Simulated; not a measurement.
# Dielectric response of CeO2 (110) films, part 3 of 6

How well do thin fluorite CeO2 (110) films screen a perpendicular field?

Plane-wave DFT, PBEsol, built-in PAW.

So far, equivalent conductor thickness p/(ε₀AE) (Å): step 6 (response with the atoms held, 12 atoms, units 4) 6.79; step 9 (ions relaxed) 7.71.

## Step 10: Relaxing the film, 15 atoms, units 5

This step: plane-wave DFT, PBEsol, built-in PAW.

System of this step: CeO2 (110), 5 units. The cell holds 15 atoms: 5 Ce and 10 O. Its edges and angles: a = 3.825 Å, b = 5.410 Å, c = 25.651 Å, α = 90.0°, β = 90.0°, γ = 90.0°. It derives from CeO2 (fluorite CeO2). Vacuum lies along c.

The next thickness, treated alike, so that differences show the interior and the faces cancel.

Input file input.yaml:

```yaml
crystal:
  lattice:
    - [3.82544769, 0.0, 0.0]
    - [0.0, 5.41, 0.0]
    - [0.0, 0.0, 25.6508953724]
  atoms:
    - { symbol: Ce, position: [0.5, 0.5, 0.3508649452] }
    - { symbol: O, position: [0.0, 0.75, 0.3508649452] }
    - { symbol: O, position: [0.0, 0.25, 0.3508649452] }
    - { symbol: Ce, position: [0.0, 0.0, 0.4254324726] }
    - { symbol: O, position: [0.5, 0.25, 0.4254324726] }
    - { symbol: O, position: [0.5, 0.75, 0.4254324726] }
    - { symbol: Ce, position: [0.5, 0.5, 0.5] }
    - { symbol: O, position: [0.0, 0.75, 0.5] }
    - { symbol: O, position: [0.0, 0.25, 0.5] }
    - { symbol: Ce, position: [0.0, 0.0, 0.5745675274] }
    - { symbol: O, position: [0.5, 0.25, 0.5745675274] }
    - { symbol: O, position: [0.5, 0.75, 0.5745675274] }
    - { symbol: Ce, position: [0.5, 0.5, 0.6491350548] }
    - { symbol: O, position: [0.0, 0.75, 0.6491350548] }
    - { symbol: O, position: [0.0, 0.25, 0.6491350548] }
kpoints:
  mp_grid: { grid: [8, 6, 1] }
hamiltonian:
  xc: pbesol
scf:
  occupations: { method: fixed }
  convergence: { dr2_threshold: 1.0e-09 }
efield:
  axis: 3
  dipole_correction: true
  ramp_position: 0.97
  ramp_width: 0.06
relax:
  f_tol: 0.003
  max_steps: 100
output:
  write_potential: true
  write_density: true
  volumetric_format: npy
```

Started as:

```sh
> dft run input.yaml --threads 16 --pin off --max-ram 32768MiB --backend cpu --events-out ev --progress --plain --runs-dir out
```

Numbers of over 12 decimals in the logs are rounded to 6 here.

Log:

```text
[...]
Crystal: 15 atoms, lattice volume = 530.863 Å³
Basis set: ecut = 420 eV, 10379 PW (Γ), exchange–correlation on 54×80×360 points (8 copies of the dense FFT grid, shifted against one another)
Bands: 75, of which v1, the nominal top of the filled ones, is band 60 counted from 1 (59 counted from 0)
Symmetry: 4 space group operations
k-points: 20 of 48
[...]
- { symbol: O, position: [0, 0.251048, 0.500000] }
    - { symbol: Ce, position: [2.982564502373343e-18, 0.0, 0.577238] }
    - { symbol: O, position: [0.500000, 0.251172, 0.574406] }
    - { symbol: O, position: [0.500000, 0.748828, 0.574406] }
    - { symbol: Ce, position: [0.500000, 0.500000, 0.642322] }
    - { symbol: O, position: [-2.4139215985751418e-18, 0.736316, 0.646973] }
    - { symbol: O, position: [-2.4139215985751445e-18, 0.263684, 0.646973] }
[key lines of the parts left out:]
SCF converged after 7 iterations
Free energy (F): -38056.593014 eV
Fermi energy:    1.181752 eV
Dipole field:    D = -0.000000 V/Å  (p = -0.000000 e·Å, saw-weighted, corrected)
Work function:   Φ+ = 4.8683 eV   Φ− = 4.8683 eV
```

Run time: 69 s. Hardware: 16 threads of Arm Neoverse V1, shared host; peak memory 3.2 GiB; 17 min of CPU time.

Step by step:

```csv
step,energy less that of the first step (eV),largest force component (eV/Å)
1,0.0000,2.4349
2,-0.4535,1.1909
3,-0.6449,0.2426
4,-0.6552,0.1804
5,-0.6593,0.0304
6,-0.6594,0.0034
7,-0.6594,0.0004
```

Forces are held to the 4 operations that the run works with; a distortion that breaks them can't arise in this run.

The atoms that moved most (Å):

```csv
atom,dx,dy,dz,length
Ce1,0.000,0.000,0.175,0.175
Ce13,0.000,0.000,-0.175,0.175
O14,0.000,-0.074,-0.055,0.092
O15,0.000,0.074,-0.055,0.092
O2,0.000,-0.074,0.055,0.092
O3,0.000,0.074,0.055,0.092
Ce4,0.000,0.000,-0.069,0.069
Ce10,0.000,0.000,0.069,0.069
```

The relaxation took 7 steps and lowered the energy by 0.66 eV; the largest force on the free atoms ends at 4.3e-4 eV/Å.

The gap is 1.58 eV, with the valence edge 4.87 eV and the conduction edge 3.29 eV under the upper vacuum level.

## Step 11: The relaxed film, single point, 15 atoms, units 5

The next thickness, treated alike, so that differences show the interior and the faces cancel.

Input file input.yaml:

```yaml
crystal:
  lattice:
    - [3.82544769, 0.0, 0.0]
    - [0.0, 5.41, 0.0]
    - [0.0, 0.0, 25.6508953724]
  atoms:
    - { symbol: Ce, position: [0.5, 0.5, 0.3576781205] }
    - { symbol: O, position: [0.0, 0.7363164428, 0.3530266751] }
    - { symbol: O, position: [0.0, 0.2636835572, 0.3530266751] }
    - { symbol: Ce, position: [0.0, 0.0, 0.4227615063] }
    - { symbol: O, position: [0.5, 0.251172039, 0.4255942101] }
    - { symbol: O, position: [0.5, 0.748827961, 0.4255942101] }
    - { symbol: Ce, position: [0.5, 0.5, 0.5000000015] }
    - { symbol: O, position: [0.0, 0.7489519182, 0.4999999999] }
    - { symbol: O, position: [0.0, 0.2510480818, 0.4999999999] }
    - { symbol: Ce, position: [0.0, 0.0, 0.5772384918] }
    - { symbol: O, position: [0.5, 0.2511720384, 0.5744057893] }
    - { symbol: O, position: [0.5, 0.7488279616, 0.5744057893] }
    - { symbol: Ce, position: [0.5, 0.5, 0.6423218812] }
    - { symbol: O, position: [0.0, 0.7363164391, 0.646973325] }
    - { symbol: O, position: [0.0, 0.2636835609, 0.646973325] }
kpoints:
  mp_grid: { grid: [8, 6, 1] }
hamiltonian:
  xc: pbesol
scf:
  occupations: { method: fixed }
  convergence: { dr2_threshold: 1.0e-09 }
efield:
  axis: 3
  dipole_correction: true
  ramp_position: 0.97
  ramp_width: 0.06
output:
  eigenvalues: true
  write_potential: true
  write_density: true
  volumetric_format: npy
  elf: true
```

Log:

```text
[...]
Crystal: 15 atoms, lattice volume = 530.863 Å³
Basis set: ecut = 420 eV, 10379 PW (Γ)
Bands: 75, of which v1, the nominal top of the filled ones, is band 60 counted from 1 (59 counted from 0)
Symmetry: 4 space group operations
k-points: 20 of 48
[...]
k-point 0: bands = [... 56 lower, 0.6571, 0.6845, 0.8722, 0.9169, 2.8256, 2.8469, 2.8546, 2.9166, ... 11 higher]
  k-point 1: bands = [... 56 lower, 0.5704, 0.5838, 0.7660, 0.8302, 2.8289, 2.8346, 2.8657, 2.9112, ... 11 higher]
  k-point 2: bands = [... 56 lower, 0.5262, 0.6104, 0.7390, 0.7882, 2.8035, 2.8268, 2.8971, 2.9173, ... 11 higher]
  k-point 19: bands = [... 56 lower, 0.2805, 0.2972, 0.6030, 0.7144, 2.7797, 2.8367, 2.8386, 2.8720, ... 11 higher]
[key lines of the parts left out:]
SCF converged after 16 iterations
Free energy (F): -38056.593282 eV
Fermi energy:    1.181720 eV
Dipole field:    D = 0.000000 V/Å  (p = 0.000001 e·Å, saw-weighted, corrected)
Work function:   Φ+ = 4.8684 eV   Φ− = 4.8684 eV
```

Elapsed: 15 s, on 16 threads; peak memory 3.2 GiB.

The gap is 1.58 eV, with the valence edge 4.87 eV and the conduction edge 3.29 eV under the upper vacuum level.

## Step 12: Single point, 15 atoms, units 5, field 0.05 V/Å

input.yaml, as its differences from that of step 11:

```diff
@@ -27,3 +27,3 @@
   occupations: { method: fixed }
-  convergence: { dr2_threshold: 1.0e-09 }
+  convergence: { dr2_threshold: 1.0e-10 }
 efield:
@@ -33,4 +33,4 @@
   ramp_width: 0.06
+  amplitude: 0.05
 output:
-  eigenvalues: true
   write_potential: true
@@ -38,2 +38 @@
   volumetric_format: npy
-  elf: true
```

Log:

```text
[...]
Crystal: 15 atoms, lattice volume = 530.863 Å³
Basis set: ecut = 420 eV, 10379 PW (Γ)
Bands: 75, of which v1, the nominal top of the filled ones, is band 60 counted from 1 (59 counted from 0)
Symmetry: 4 space group operations
k-points: 20 of 48
[...]
k-point 0: bands = [... 56 lower, 0.6546, 0.6874, 0.8647, 0.9250, 2.8182, 2.8518, 2.8526, 2.9176, ... 11 higher]
  k-point 1: bands = [... 56 lower, 0.5583, 0.5957, 0.7618, 0.8350, 2.8204, 2.8396, 2.8635, 2.9127, ... 11 higher]
  k-point 2: bands = [... 56 lower, 0.5220, 0.6148, 0.7343, 0.7929, 2.8011, 2.8256, 2.8942, 2.9182, ... 11 higher]
  k-point 19: bands = [... 56 lower, 0.2770, 0.3127, 0.6038, 0.7150, 2.7762, 2.8348, 2.8395, 2.8588, ... 11 higher]
[key lines of the parts left out:]
SCF converged after 25 iterations
Free energy (F): -38056.594499 eV
Fermi energy:    1.197446 eV
Dipole field:    D = 0.016584 V/Å  (p = 0.048654 e·Å, saw-weighted, corrected)
```

The job ended after 25 s (16 threads; peak memory 3.2 GiB).

The dipole is 0.0487 e·Å, and the gap on the mesh 1.561 eV.

## Step 13: Atoms held, 15 atoms, units 5, field -0.05 V/Å

input.yaml, as its differences from that of step 12:

```diff
@@ -33,3 +33,3 @@
   ramp_width: 0.06
-  amplitude: 0.05
+  amplitude: -0.05
 output:
```

Log:

```text
[...]
Crystal: 15 atoms, lattice volume = 530.863 Å³
Basis set: ecut = 420 eV, 10379 PW (Γ)
Bands: 75, of which v1, the nominal top of the filled ones, is band 60 counted from 1 (59 counted from 0)
Symmetry: 4 space group operations
k-points: 20 of 48
[...]
k-point 0: bands = [... 56 lower, 0.6546, 0.6874, 0.8647, 0.9250, 2.8182, 2.8518, 2.8526, 2.9176, ... 11 higher]
  k-point 1: bands = [... 56 lower, 0.5583, 0.5957, 0.7618, 0.8350, 2.8204, 2.8396, 2.8635, 2.9127, ... 11 higher]
  k-point 2: bands = [... 56 lower, 0.5220, 0.6148, 0.7343, 0.7929, 2.8011, 2.8256, 2.8942, 2.9182, ... 11 higher]
  k-point 19: bands = [... 56 lower, 0.2770, 0.3127, 0.6038, 0.7150, 2.7762, 2.8348, 2.8395, 2.8588, ... 11 higher]
[key lines of the parts left out:]
SCF converged after 25 iterations
Free energy (F): -38056.594499 eV
Fermi energy:    1.197446 eV
Dipole field:    D = -0.016585 V/Å  (p = -0.048655 e·Å, saw-weighted, corrected)
```

Wall time 26 s (16 threads); peak memory 3.2 GiB.

The dipole is -0.0487 e·Å, and the gap on the mesh 1.561 eV.

## Step 14: Response with the atoms held, 15 atoms, units 5

This step: plane-wave DFT, PBEsol, built-in PAW; response to a field along the normal, atoms held.

Local field over the applied field, running mean. From the potentials at -0.05 and 0.05 V/Å; running mean over 1.913 Å, taken twice. The local field over applied field by z:

```csv
z (Å),local field over applied field
4.5,0.999
5.0,0.997
5.5,0.991
6.0,0.974
6.5,0.934
7.0,0.854
7.5,0.727
8.0,0.564
8.5,0.394
9.0,0.255
9.5,0.165
10.0,0.126
10.5,0.119
11.0,0.125
11.5,0.132
12.0,0.134
12.5,0.134
13.0,0.134
13.5,0.134
14.0,0.133
14.5,0.127
15.0,0.120
15.5,0.121
16.0,0.148
16.5,0.223
17.0,0.348
17.5,0.511
18.0,0.681
18.5,0.821
19.0,0.915
19.5,0.966
20.0,0.987
20.5,0.996
21.0,0.998
21.5,1.000
```

The induced dipole is that of a conductor 8.51 Å thick.

## Step 15: Relaxing the film, 18 atoms, units 6

This step: plane-wave DFT, PBEsol, built-in PAW.

System of this step: CeO2 (110), 6 units. The cell holds 18 atoms: 6 Ce and 12 O. Cell: a = 3.825 Å, b = 5.410 Å, c = 27.564 Å, α = 90.0°, β = 90.0°, γ = 90.0°. It derives from CeO2 (fluorite CeO2). Vacuum lies along c.

The next thickness, treated alike, so that differences show the interior and the faces cancel.

Input file input.yaml:

```yaml
crystal:
  lattice:
    - [3.82544769, 0.0, 0.0]
    - [0.0, 5.41, 0.0]
    - [0.0, 0.0, 27.5636192155]
  atoms:
    - { symbol: Ce, position: [0.5, 0.5, 0.3265173535] }
    - { symbol: O, position: [0.0, 0.75, 0.3265173535] }
    - { symbol: O, position: [0.0, 0.25, 0.3265173535] }
    - { symbol: Ce, position: [0.0, 0.0, 0.3959104121] }
    - { symbol: O, position: [0.5, 0.25, 0.3959104121] }
    - { symbol: O, position: [0.5, 0.75, 0.3959104121] }
    - { symbol: Ce, position: [0.5, 0.5, 0.4653034707] }
    - { symbol: O, position: [0.0, 0.75, 0.4653034707] }
    - { symbol: O, position: [0.0, 0.25, 0.4653034707] }
    - { symbol: Ce, position: [0.0, 0.0, 0.5346965293] }
    - { symbol: O, position: [0.5, 0.25, 0.5346965293] }
    - { symbol: O, position: [0.5, 0.75, 0.5346965293] }
    - { symbol: Ce, position: [0.5, 0.5, 0.6040895879] }
    - { symbol: O, position: [0.0, 0.75, 0.6040895879] }
    - { symbol: O, position: [0.0, 0.25, 0.6040895879] }
    - { symbol: Ce, position: [0.0, 0.0, 0.6734826465] }
    - { symbol: O, position: [0.5, 0.25, 0.6734826465] }
    - { symbol: O, position: [0.5, 0.75, 0.6734826465] }
kpoints:
  mp_grid: { grid: [8, 6, 1] }
hamiltonian:
  xc: pbesol
scf:
  occupations: { method: fixed }
  convergence: { dr2_threshold: 1.0e-09 }
efield:
  axis: 3
  dipole_correction: true
  ramp_position: 0.97
  ramp_width: 0.06
relax:
  f_tol: 0.003
  max_steps: 100
output:
  write_potential: true
  write_density: true
  volumetric_format: npy
```

Log:

```text
[...]
Crystal: 18 atoms, lattice volume = 570.448 Å³
Basis set: ecut = 420 eV, 11127 PW (Γ), exchange–correlation on 54×80×384 points (8 copies of the dense FFT grid, shifted against one another)
Bands: 90, of which v1, the nominal top of the filled ones, is band 72 counted from 1 (71 counted from 0)
Symmetry: 4 space group operations
k-points: 20 of 48
[...]
- { symbol: O, position: [0.500000, 0.750562, 0.534766] }
    - { symbol: Ce, position: [0.500000, 0.5, 0.607266] }
    - { symbol: O, position: [1.287849198263524e-19, 0.750953, 0.603580] }
    - { symbol: O, position: [2.784716326542625e-19, 0.249047, 0.603580] }
    - { symbol: Ce, position: [2.818101460297752e-18, 0, 0.666437] }
    - { symbol: O, position: [0.500000, 0.236491, 0.671349] }
    - { symbol: O, position: [0.500000, 0.763509, 0.671349] }
[key lines of the parts left out:]
SCF converged after 7 iterations
Free energy (F): -45668.572705 eV
Fermi energy:    1.831489 eV
Dipole field:    D = 0.000000 V/Å  (p = 0.000001 e·Å, saw-weighted, corrected)
Work function:   Φ+ = 4.9534 eV   Φ− = 4.9535 eV
```

Wall time 1.8 min (16 threads); peak memory 4 GiB.

The steps of the relaxation:

```csv
step,energy less that of the first step (eV),largest force component (eV/Å)
1,0.0000,2.4363
2,-0.5002,1.0794
3,-0.6817,0.3580
4,-0.7027,0.1754
5,-0.7140,0.0416
6,-0.7145,0.0056
7,-0.7145,0.0007
```

Forces are held to the 4 operations that the run works with; a distortion that breaks them can't arise in this run.

The atoms that moved most (Å):

```csv
atom,dx,dy,dz,length
Ce1,0.000,0.000,0.194,0.194
Ce16,0.000,0.000,-0.194,0.194
O2,0.000,-0.073,0.059,0.094
O3,0.000,0.073,0.059,0.094
O17,0.000,-0.073,-0.059,0.094
O18,0.000,0.073,-0.059,0.094
Ce13,0.000,0.000,0.088,0.088
Ce4,0.000,0.000,-0.088,0.088
```

The relaxation took 7 steps and lowered the energy by 0.71 eV; the largest force on the free atoms ends at 6.5e-4 eV/Å.

The gap is 1.66 eV, with the valence edge 4.95 eV and the conduction edge 3.29 eV under the upper vacuum level.

## Step 16: Single point on the relaxed film, 18 atoms, units 6

The next thickness, treated alike, so that differences show the interior and the faces cancel.

Input file input.yaml:

```yaml
crystal:
  lattice:
    - [3.82544769, 0.0, 0.0]
    - [0.0, 5.41, 0.0]
    - [0.0, 0.0, 27.5636192155]
  atoms:
    - { symbol: Ce, position: [0.5, 0.5, 0.3335630262] }
    - { symbol: O, position: [0.0, 0.7364909395, 0.3286512857] }
    - { symbol: O, position: [0.0, 0.2635090605, 0.3286512857] }
    - { symbol: Ce, position: [0.0, 0.0, 0.3927343813] }
    - { symbol: O, position: [0.5, 0.2509533652, 0.3964195109] }
    - { symbol: O, position: [0.5, 0.7490466348, 0.3964195109] }
    - { symbol: Ce, position: [0.5, 0.5, 0.4674048598] }
    - { symbol: O, position: [0.0, 0.7494382479, 0.4652342653] }
    - { symbol: O, position: [0.0, 0.2505617521, 0.4652342653] }
    - { symbol: Ce, position: [0.0, 0.0, 0.5325951404] }
    - { symbol: O, position: [0.5, 0.2494382106, 0.5347657385] }
    - { symbol: O, position: [0.5, 0.7505617894, 0.5347657385] }
    - { symbol: Ce, position: [0.5, 0.5, 0.6072656194] }
    - { symbol: O, position: [0.0, 0.7509533624, 0.603580487] }
    - { symbol: O, position: [0.0, 0.2490466376, 0.603580487] }
    - { symbol: Ce, position: [0.0, 0.0, 0.6664369746] }
    - { symbol: O, position: [0.5, 0.2364909554, 0.6713487117] }
    - { symbol: O, position: [0.5, 0.7635090446, 0.6713487117] }
kpoints:
  mp_grid: { grid: [8, 6, 1] }
hamiltonian:
  xc: pbesol
scf:
  occupations: { method: fixed }
  convergence: { dr2_threshold: 1.0e-09 }
efield:
  axis: 3
  dipole_correction: true
  ramp_position: 0.97
  ramp_width: 0.06
output:
  eigenvalues: true
  write_potential: true
  write_density: true
  volumetric_format: npy
```

Log:

```text
[...]
Crystal: 18 atoms, lattice volume = 570.448 Å³
Basis set: ecut = 420 eV, 11127 PW (Γ)
Bands: 90, of which v1, the nominal top of the filled ones, is band 72 counted from 1 (71 counted from 0)
Symmetry: 4 space group operations
k-points: 20 of 48
[...]
k-point 0: bands = [... 68 lower, 1.2620, 1.4262, 1.5287, 1.5503, 3.5183, 3.5384, 3.5450, 3.6029, ... 14 higher]
  k-point 1: bands = [... 68 lower, 1.2198, 1.3158, 1.4291, 1.4563, 3.5166, 3.5437, 3.5505, 3.5985, ... 14 higher]
  k-point 2: bands = [... 68 lower, 1.2091, 1.2453, 1.3957, 1.4146, 3.5070, 3.5158, 3.5852, 3.6134, ... 14 higher]
  k-point 19: bands = [... 68 lower, 1.1695, 1.1695, 1.2800, 1.2800, 3.4903, 3.4903, 3.5381, 3.5381, ... 14 higher]
[key lines of the parts left out:]
SCF converged after 17 iterations
Free energy (F): -45668.572712 eV
Fermi energy:    1.831389 eV
Dipole field:    D = -0.000001 V/Å  (p = -0.000003 e·Å, saw-weighted, corrected)
Work function:   Φ+ = 4.9536 eV   Φ− = 4.9536 eV
```

It took 21 s on 16 threads; peak memory 4 GiB.

The gap is 1.66 eV, with the valence edge 4.95 eV and the conduction edge 3.29 eV under the upper vacuum level.

## Step 17: Atoms held, 18 atoms, units 6, field 0.05 V/Å

input.yaml, as its differences from that of step 16:

```diff
@@ -30,3 +30,3 @@
   occupations: { method: fixed }
-  convergence: { dr2_threshold: 1.0e-09 }
+  convergence: { dr2_threshold: 1.0e-10 }
 efield:
@@ -36,4 +36,4 @@
   ramp_width: 0.06
+  amplitude: 0.05
 output:
-  eigenvalues: true
   write_potential: true
```

Log:

```text
[...]
Crystal: 18 atoms, lattice volume = 570.448 Å³
Basis set: ecut = 420 eV, 11127 PW (Γ)
Bands: 90, of which v1, the nominal top of the filled ones, is band 72 counted from 1 (71 counted from 0)
Symmetry: 4 space group operations
k-points: 20 of 48
[...]
k-point 0: bands = [... 68 lower, 1.2619, 1.4280, 1.5108, 1.5688, 3.5076, 3.5351, 3.5515, 3.5993, ... 14 higher]
  k-point 1: bands = [... 68 lower, 1.2158, 1.3206, 1.4154, 1.4706, 3.5082, 3.5466, 3.5468, 3.5957, ... 14 higher]
  k-point 2: bands = [... 68 lower, 1.1966, 1.2582, 1.3804, 1.4300, 3.4994, 3.5176, 3.5802, 3.6119, ... 14 higher]
  k-point 19: bands = [... 68 lower, 1.1520, 1.1882, 1.2638, 1.2967, 3.4762, 3.4976, 3.5349, 3.5365, ... 14 higher]
[key lines of the parts left out:]
SCF converged after 26 iterations
Free energy (F): -45668.574162 eV
Fermi energy:    1.859172 eV
Dipole field:    D = 0.018388 V/Å  (p = 0.057969 e·Å, saw-weighted, corrected)
```

Run time: 36 s. Hardware: 16 threads; peak memory 4 GiB.

The dipole is 0.0580 e·Å, and the gap on the mesh 1.617 eV.

## Step 18: Atoms held, 18 atoms, units 6, field -0.05 V/Å

input.yaml, as its differences from that of step 17:

```diff
@@ -36,3 +36,3 @@
   ramp_width: 0.06
-  amplitude: 0.05
+  amplitude: -0.05
 output:
```

Log:

```text
[...]
Crystal: 18 atoms, lattice volume = 570.448 Å³
Basis set: ecut = 420 eV, 11127 PW (Γ)
Bands: 90, of which v1, the nominal top of the filled ones, is band 72 counted from 1 (71 counted from 0)
Symmetry: 4 space group operations
k-points: 20 of 48
[...]
k-point 0: bands = [... 68 lower, 1.2619, 1.4280, 1.5108, 1.5688, 3.5076, 3.5351, 3.5515, 3.5993, ... 14 higher]
  k-point 1: bands = [... 68 lower, 1.2158, 1.3206, 1.4154, 1.4706, 3.5082, 3.5466, 3.5468, 3.5957, ... 14 higher]
  k-point 2: bands = [... 68 lower, 1.1966, 1.2582, 1.3804, 1.4300, 3.4994, 3.5176, 3.5802, 3.6119, ... 14 higher]
  k-point 19: bands = [... 68 lower, 1.1520, 1.1882, 1.2638, 1.2966, 3.4762, 3.4976, 3.5348, 3.5364, ... 14 higher]
[key lines of the parts left out:]
SCF converged after 30 iterations
Free energy (F): -45668.574162 eV
Fermi energy:    1.859169 eV
Dipole field:    D = -0.018389 V/Å  (p = -0.057971 e·Å, saw-weighted, corrected)
```

Wall time 39 s (16 threads); peak memory 4 GiB.

The dipole is -0.0580 e·Å, and the gap on the mesh 1.617 eV.

## Step 19: Response with the atoms held, 18 atoms, units 6

This step: plane-wave DFT, PBEsol, built-in PAW; response to a field along the normal, atoms held.

Local field over the applied field, running mean. From the potentials at -0.05 and 0.05 V/Å; running mean over 1.913 Å, taken twice. Table of local field over applied field by z:

```csv
z (Å),local field over applied field
4.5,0.999
5.0,0.997
5.5,0.991
6.0,0.975
6.5,0.936
7.0,0.857
7.5,0.732
8.0,0.569
8.5,0.399
9.0,0.259
9.5,0.167
10.0,0.126
10.5,0.120
11.0,0.127
11.5,0.136
12.0,0.139
12.5,0.136
13.0,0.130
13.5,0.125
14.0,0.125
14.5,0.129
15.0,0.135
15.5,0.139
16.0,0.137
16.5,0.129
17.0,0.120
17.5,0.124
18.0,0.159
18.5,0.244
19.0,0.379
19.5,0.547
20.0,0.713
20.5,0.844
21.0,0.929
21.5,0.972
22.0,0.990
22.5,0.996
23.0,0.999
```

The induced dipole is that of a conductor 10.14 Å thick.

(Continued in part 4 of 6.)

[Logs are printed without paths, hosts, clocks, repeated set-up lines and the standing remarks that a program may print on its own settings, such as how far it seeks lower states.]

[Hosts, paths, dates, database ids (printed as entryN), source tags and the programs' standing remarks are cut or masked in the printed files.]

[Maps of the electrostatic potential energy from the program leave out the sawtooth potential of an applied field or a dipole correction, so their vacuum need not be flat; planar profiles and work functions include it.]
